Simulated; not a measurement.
## Quasiparticle gap of GaP (zincblende (110) film, 7 layers)

Wanted: the gap of GaP (zincblende (110) film, 7 layers) with a many-body correction, and the time that it takes.

Main program and level: unnamed code; LDA, then G0W0 on it, plane waves, PAW.

## 1. Starting point

The cell holds 14 atoms: 7 Ga and 7 P. Its edges and angles: a = 3.854 Å, b = 5.450 Å, c = 46.700 Å, α = 90.0°, β = 90.0°, γ = 90.0°. It derives from GaP. Vacuum lies along c.

The structure was relaxed with LDA (ions only). The runs that relaxed it are not among those shown. The default PAW set here is soft_2. Its files were made with PBE. The Coulomb interaction is cut off across the vacuum.

## 2. The LDA band structure

Levels along a band path and on the mesh show where this functional puts the band edges.

This step: DFT, LDA, plane waves, PAW.

File input.yaml:

```yaml
crystal:
  lattice:
    - [3.8540855109, 0.0, 0.0]
    - [0.0, 5.4505, 0.0]
    - [0.0, 0.0, 46.7]
  atoms:
    - { symbol: Ga, position: [0.0, 0.0574055427, 0.387513044] }
    - { symbol: P, position: [0.5, 0.2617160879, 0.3743687915] }
    - { symbol: Ga, position: [0.5, 0.4851142704, 0.4174426372] }
    - { symbol: P, position: [0.0, 0.7319838638, 0.4190356087] }
    - { symbol: Ga, position: [0.0, -0.0107155935, 0.4597507363] }
    - { symbol: P, position: [0.5, 0.2384799374, 0.4591019747] }
    - { symbol: Ga, position: [0.5, 0.487015628, 0.5] }
    - { symbol: P, position: [0.0, 0.7350161543, 0.5] }
    - { symbol: Ga, position: [0.0, -0.0107155935, 0.5402492637] }
    - { symbol: P, position: [0.5, 0.2384799374, 0.5408980253] }
    - { symbol: Ga, position: [0.5, 0.4851142704, 0.5825573628] }
    - { symbol: P, position: [0.0, 0.7319838638, 0.5809643913] }
    - { symbol: Ga, position: [0.0, 0.0574055427, 0.612486956] }
    - { symbol: P, position: [0.5, 0.2617160879, 0.6256312085] }
  periodic: [true, true, false]
kpoints:
  mp_grid: { grid: [6, 4, 1] }
  band_path:
    path: [[0, 0, 0], [0.5, 0, 0], [0.5, 0.5, 0], [0, 0.5, 0], [0, 0, 0]]
    npoints: 6
hamiltonian:
  xc: lda
scf:
  occupations: { method: fermi_dirac, width: 0.02 }
  n_extra_bands: 8
output:
  eigenvalues: true
  write_density: true
  write_potential: true
  elf: true
  volumetric_format: npy
```

Command:

```sh
dft run input.yaml --threads 3 --pin off --max-ram 64512MiB --backend cuda --events-out ev --progress --plain --runs-dir out --devices 1 --max-vram 24GiB  # rebuilt from the run's record
```

Numbers of over 12 decimals in the logs are rounded to 6 here.

Log:

```text
scf.n_extra_bands = 8 over 63 filled bands (N_el = 126.0): the run solves 71 bands
GPUs: using 1 of 1 available (devices: 1).
Engine: dft, x86_64-unknown-linux-gnu
Pseudopotentials: kind: paw
Pseudopotential: Ga, paw, valence charge 13, recommended cutoff 420 eV (normal), Ga.paw
Pseudopotential: P, paw, valence charge 5, recommended cutoff 420 eV (normal), P.paw
Functional definition: SPW92
  exchange = slater_x
  correlation = pw_c
device memory: the entry about to start is reckoned to put 7.8 GiB on a device that reports 70.6 GiB free (of which the cap on the GPU budget leaves the run 24.0 GiB)
GPU FFT provider: cuFFT
GPU libraries: cuBLAS 13.8.2, cuFFT 12.4.0, cuSOLVER 12.3.4
Crystal: 14 atoms, lattice volume = 981.013 Å³
Basis set: ecut = 420 eV, 19215 PW (Γ)
Bands: 71, of which v1, the nominal top of the filled ones, is band 63 counted from 1 (62 counted from 0)
Symmetry: 4 space group operations
Space group: Pmm2 (ITA 25), of the structure as read, at distance tolerance 9.9e-5 Å
k-points: 12 of 24 (time reversal used)
Non-local potential: Ga, projectors of the file, l = 0: 2, l = 1: 2, l = 2: 3, l = 3: 1
Non-local potential: P, projectors of the file, l = 0: 2, l = 1: 2, l = 2: 2
PAW form: soft (Blöchl's): semilocal exchange-correlation on the pseudo side does not see the compensation charge
PAW frozen core: Ga, regenerated for the run's functional, and the local potential with it (the file was generated under x = pbe(κ = 0.804, μ = 0.219515), c = pbe(β = 0.066725))
PAW frozen core: P, regenerated for the run's functional, and the local potential with it (the file was generated under x = pbe(κ = 0.804, μ = 0.219515), c = pbe(β = 0.066725))
PAW one-centre angular grid: Ga, 590 points (default); XC on 64 Gauss nodes
PAW one-centre angular grid: P, 110 points (default); XC on 64 Gauss nodes
Initial density: superposition of atomic densities (neutral atoms: chi_scale 0, normalization atom), corrected by the library's trained network
Initial wavefunctions: pseudopotential atomic-orbital guess
GPU buffer pool allocated for 345600 grid points (all kernels)
GPU transforms: local potential and band sums: pruned to the plane-wave sphere, on 25×40×320
Functional: x = slater, c = lda
SCF iter   1: F=—  HF=-31033.737979 eV  |F-HF|=—  |Δ(HF+E_count)|=         —  Δρ=3.42e-3  dr2=1.23e-1  ethr=1.77e-3  ⟨swp⟩=10.8  Hψ=5036  notcnv=0  defer=1
preconditioner: auto → Resta (q_TF=auto, 1.938 Å⁻¹)  ε∞=2.0  [insulator: Δε(μ)=0.753 eV  Ē_g=12.992 eV  σ=0.020 eV  W_gap=1.00  n_scr=104 (ndim 8)  ℏωp=13.3 eV  f_vac=0.686  D(μ)=0.00/eV (n_scr^D=0)  ε∞_Penn≈2.0  vacuum switching on, ρ_ref=1.2e-2 e/Å³]
SCF iter   2: F=—  HF=-31033.706191 eV  |F-HF|=—  |Δ(HF+E_count)|=   3.18e-2  Δρ=1.58e-3  dr2=5.45e-2  ethr=9.77e-5  ⟨swp⟩=4.5  Hψ=1935  notcnv=0  defer=22
SCF iter   3: F=—  HF=-31033.704838 eV  |F-HF|=—  |Δ(HF+E_count)|=   1.35e-3  Δρ=8.85e-4  dr2=4.53e-2  ethr=4.33e-5  ⟨swp⟩=4.6  Hψ=1243  notcnv=0  defer=22
SCF iter   4: F=—  HF=-31033.699539 eV  |F-HF|=—  |Δ(HF+E_count)|=   5.30e-3  Δρ=3.00e-4  dr2=5.87e-4  ethr=3.59e-5  ⟨swp⟩=3.5  Hψ=1203  notcnv=0  defer=23
SCF iter   5: F=—  HF=-31033.699178 eV  |F-HF|=—  |Δ(HF+E_count)|=   3.61e-4  Δρ=6.98e-5  dr2=9.07e-5  ethr=4.66e-7  ⟨swp⟩=3.5  Hψ=2216  notcnv=0  defer=23
SCF iter   6: F=—  HF=-31033.699370 eV  |F-HF|=—  |Δ(HF+E_count)|=   1.92e-4  Δρ=2.50e-5  dr2=9.82e-6  ethr=7.20e-8  ⟨swp⟩=2.7  Hψ=1821  notcnv=0  defer=23
SCF iter   7: F=—  HF=-31033.699369 eV  |F-HF|=—  |Δ(HF+E_count)|=   5.98e-7  Δρ=7.76e-6  dr2=1.52e-6  ethr=7.79e-9  ⟨swp⟩=3.0  Hψ=1878  notcnv=0  defer=23
SCF iter   8: F=—  HF=-31033.699369 eV  |F-HF|=—  |Δ(HF+E_count)|=   1.46e-7  Δρ=2.74e-6  dr2=1.13e-7  ethr=1.21e-9  ⟨swp⟩=2.7  Hψ=1577  notcnv=0  defer=23
SCF iter   9: F=-31033.699369 eV  HF=-31033.699369 eV  |F-HF|=1.61e-8  |Δ(HF+E_count)|=   3.21e-9  Δρ=1.31e-6  dr2=2.10e-8  ethr=7.94e-11  ⟨swp⟩=12.8  Hψ=2999  notcnv=0
SCF 1 converged in 9 iterations: F = -31033.699369 eV  dr2 = 2.10e-8
  greatest PAW one-centre occupation: 0.995 electrons in one spin orbital (limit 2), on the Ga atom at site 0 (counted from 0), in its partial waves of l = 2
device memory: the entry about to start is reckoned to put 5.3 GiB on a device that reports 73.4 GiB free (of which the cap on the GPU budget leaves the run 23.9 GiB)
NSCF: frozen V_eff on 25 k-points
WARN: The output density's exchange-correlation potential varies sharply where the density is thin. Do not read a vacuum level from v_tot or v_xc, or from such a field of the output density. On a cell that repeats whose density bears no net charge and no dipole along the vacuum's axis use v_es (v_loc + v_h of the components); under efield.dipole_correction with no amplitude use v_es + v_field, which holds any externa [...]
SCF converged after 9 iterations
Free energy (F): -31033.699369 eV
Harris-Foulkes:  -31033.699369 eV  (|F-HF|=1.61e-8)
Internal energy: -31033.699369 eV  (E = F + TS)
E sigma→0 (E₀):  -31033.699369 eV
Fermi energy:    -5.116965 eV
--- Per-component energies (eV) ---
  E_band       = -1997.459582
  E_kinetic    = 1304.322274
  E_local      = -520474.747637  (includes V_loc(G=0)·N_el)
  E_nonlocal   = 3232.550838
  E_hartree    = 258862.915776
  E_xc         = -909.018332
  E_vxc        = -835.024927  (∫ρ·V_xc dr)
  E_paw        = -17167.460124  (= ΣΔE_a)
  E_vpaw       = -2950.425029  (= ΣTr[D̂ρ^β])
  E_aug_tail   = -0.000812  (compensation charges beyond the density's cutoff)
  E_ewald      = 244104.817829
  E_core_change = 12.920820  (= ΣΔE_core)
  E_smearing   = -0.000000  (= −TS)
  E_closure    = 0.000000  (closes the sum)
  Σ components = -31033.699369   (vs F -31033.699369, Δ=0.00e0)
--- Band table (eV; the first three rows and the last of 12) ---
[... rows of the band table ...]
```

Elapsed: 10 s, on 1 × NVIDIA H100 80GB HBM3 (shared by 3 runs) with 3 threads of AMD EPYC 7R13 (Zen 3), shared host; peak memory 1.4 GiB; 7 s of CPU time.

The column dr2 measures how far the density is from self-consistency, as an energy; F and HF (Harris–Foulkes) agree once it is small.

Numbers from this step:

* filled bands: 63
* gap: 0.8562 eV
* valence top at: Γ
* conduction bottom at: X
* least direct gap: 1.520 eV
* cell height: 46.7 Å
* thickness between outer atoms: 11.73 Å
* ionisation potential (top face): 5.545 eV
* electron affinity (top face): 4.689 eV

Over mesh and path the gap is 0.856 eV, from k = Γ to k = (0.500, 0.000, 0.000). The least direct gap found is 1.520 eV, at k = (0.500, 0.000, 0.000). The program's warnings for this run: xc potential rough in thin density.

Electronic bands along the path, in eV, zero at the top of the highest nominally filled band:

| point | band 60 | band 61 | band 62 | band 63 | band 64 | band 65 | band 66 | band 67 |
| --- | --- | --- | --- | --- | --- | --- | --- | --- |
| Γ | -0.26 | -0.18 | -0.17 | 0.00 | 1.55 | 1.77 | 1.78 | 2.37 |
| halfway | -1.46 | -1.17 | -0.86 | -0.44 | 1.92 | 1.94 | 2.39 | 2.95 |
| X | -1.73 | -1.45 | -0.97 | -0.66 | 0.86 | 1.26 | 1.81 | 2.12 |
| halfway | -1.50 | -1.42 | -0.85 | -0.60 | 1.47 | 1.50 | 2.39 | 2.59 |
| S | -1.38 | -1.23 | -0.75 | -0.51 | 1.41 | 2.09 | 2.42 | 3.12 |
| halfway | -1.11 | -1.08 | -0.66 | -0.53 | 2.19 | 2.30 | 3.08 | 3.19 |
| Y | -1.09 | -1.00 | -0.80 | -0.61 | 1.37 | 1.77 | 1.86 | 2.34 |
| halfway | -0.61 | -0.59 | -0.51 | -0.28 | 1.62 | 1.84 | 2.11 | 2.21 |
| Γ | -0.26 | -0.18 | -0.17 | 0.00 | 1.55 | 1.77 | 1.78 | 2.37 |

The electronic bands as a text plot (rows in eV, shown from -1.9 to 2.1 only):

```
    2.0 | +++   +++  +++  ++      ++     +++     +++    ++    ++
    1.8 |+              ++      ++                  ++    +++++++
    1.6 |                       ++    +++        +++  ++++++++
    1.5 |+         ++         ++  ++++                ++      +++
    1.3 |            +++++++++                      ++
    1.2 |                   ++
    1.0 |            +++  ++
    0.8 |               ++
    0.7 |
    0.5 |
    0.3 |
    0.2 |
    0.0 |*                                                    ***
   -0.2 |****                                               *****
   -0.3 |*******                                          *******
   -0.5 |************           ********************    *********
   -0.7 |            ***********    **   ***************  ****
   -0.8 | ***   ***         ********  ***           **  **
   -1.0 |    ***   *********             ********   ******
   -1.2 |    ******               *******   ***  *******
   -1.3 |          **           **  **   ********
   -1.5 |    ******  *****************
   -1.7 |               ************  ***
   -1.8 |       **************
         Γ               X           S               Y          Γ
```

Electrostatic potential energy in the cb plane at fractional x = 0.000, with atoms of Ga and P within 0.2 Å of it. With pseudopotentials it is smooth inside the atoms' cores, unlike the true potential.

Ten even steps from '0' (-45 eV) to '9' (0 eV), each cell a mean:
```
99999999999999999999753346888743334788885333
99999999999999999999887776436764346753477433
99999999999999999999999873000587777500037777
99999999999999999999999971000489998400017899
99999999999999999999999973000689998500038999
99999999999999999999999987436899999864578999
99999999999999999999999999888999999988899999
99999999999999999999999999999999999999999999
99999999999999999999999999999999999999999999
99999999999999999999999899999999999999999999
99999999999999999999986678999999899999999988
99999999999999999999853346899987678999998766
99999999999999999998633335899863336899987433
99999999999999999998633335898743334799985333
```
Columns run along c (16.0 Å, from fractional 0.21 to 0.55 of the cell; values clipped at the 3rd and 97th percentile), rows up along b (5.5 Å). Atoms in or near the plane, at fractional coordinates: Ga at (0.39, 0.06), P at (0.42, 0.73), Ga at (0.46, 0.99), P at (0.50, 0.74), Ga at (0.54, 0.99).

ELF in the cb plane at fractional x = 0.000, with atoms of Ga and P within 0.2 Å of it. It is the smooth field of the valence electrons, not physical close to the nuclei.

Ten even steps from '0' (0.00) to '9' (0.89), each cell a mean:
```
00000000000000000012222235777520002577863100
00000000000000000001223479989842125898996312
00000000000000000000124799427974348972499533
00000000000000000000024786003984248820078633
00000000000000000000002577315763126752377411
00000000000000000000000257888641014688875200
00000000000000000000000025676410001467752000
00000000000000000000000001232100000123310000
00000000000000000000000000000000000000000000
00000000000000000000112211000001110000000011
00000000000000000001233221100012221000001222
00000000000000000012332122100122222100012222
00000000000000000012220112211222122211122211
00000000000000000012220112343320102344432110
```
Columns run along c (16.0 Å, from fractional 0.21 to 0.55 of the cell), rows up along b (5.5 Å). Atoms in or near the plane, at fractional coordinates: Ga at (0.39, 0.06), P at (0.42, 0.73), Ga at (0.46, 0.99), P at (0.50, 0.74), Ga at (0.54, 0.99).

(Continued in part 2 of 2.)

[Paths, hosts, dates, memory and timing lines, banners, echoed tables and standing remarks are left out of the program output.]

[Logs are printed without paths, hosts, clocks, repeated set-up lines and the standing remarks that a program may print on its own settings, such as how far it seeks lower states.]

[Runs of the session that timed out or met a known fault of the program may be left out.]

[Cells called generated may have been cut or substituted from an entry of the Crystallography Open Database or the Materials Project.]

[Hosts, paths, dates, database ids (printed as entryN), source tags and the programs' standing remarks are cut or masked in the printed files.]
